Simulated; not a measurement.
Records of electronic-structure calculations.

## 5-layer 2H-WTe2 (2H stacking) in a perpendicular field

The cell holds 15 atoms: 10 Te and 5 W. Its edges and angles: a = 3.502 Å, b = 3.502 Å, c = 49.125 Å, α = 90.0°, β = 90.0°, γ = 120.0°. Regions: layer 1: 2H-WTe2, 3 atoms (2 Te and 1 W); layer 2: 2H-WTe2, 3 atoms (2 Te and 1 W); layer 3: 2H-WTe2, 3 atoms (2 Te and 1 W); layer 4: 2H-WTe2, 3 atoms (2 Te and 1 W); layer 5: 2H-WTe2, 3 atoms (2 Te and 1 W). Vacuum lies along c.

- method: plane-wave DFT, PBE-D3(BJ), built-in PAW (and 1 further level or step)
- program: unnamed code
- settings of one run: cutoff 420 eV, 18×18×1 k-mesh, Fermi-Dirac occupations, smearing width 0.02585 eV, 5 layers, stack 5-layer 2H-WTe2 (2H stacking), PAW set soft 2
- cost: 6 runs, 53 min in all on 4 threads of Arm Neoverse V1, shared host (the runs of this entry)
- notes: The program’s warnings: xc potential rough in thin density. Semilocal functionals give gaps that are too small, and excitons are not included. Spin-orbit coupling is left out, which matters for the bands of elements this heavy.
- gap without field: 0.777 eV
- ionisation energy, upper face: 4.52 eV
- electron affinity, upper face: 3.75 eV
- equivalent conductor thickness, atoms held: 31.5 Å

The induced dipole equals that of a perfect conductor 31.47 Å thick, while the outer atoms lie 31.13 Å apart; an out-of-plane ε follows only once a thickness t is chosen, by 1 − 1/ε = 31.47 Å / t. The gap goes from 0.78 eV to 0.37 eV at 0.3 V/Å.

[Hosts, paths, dates, database ids (printed as entryN), source tags and the programs' standing remarks are cut or masked in the printed files.]

[Maps of the electrostatic potential energy from the program leave out the sawtooth potential of an applied field or a dipole correction, so their vacuum need not be flat; planar profiles and work functions include it.]
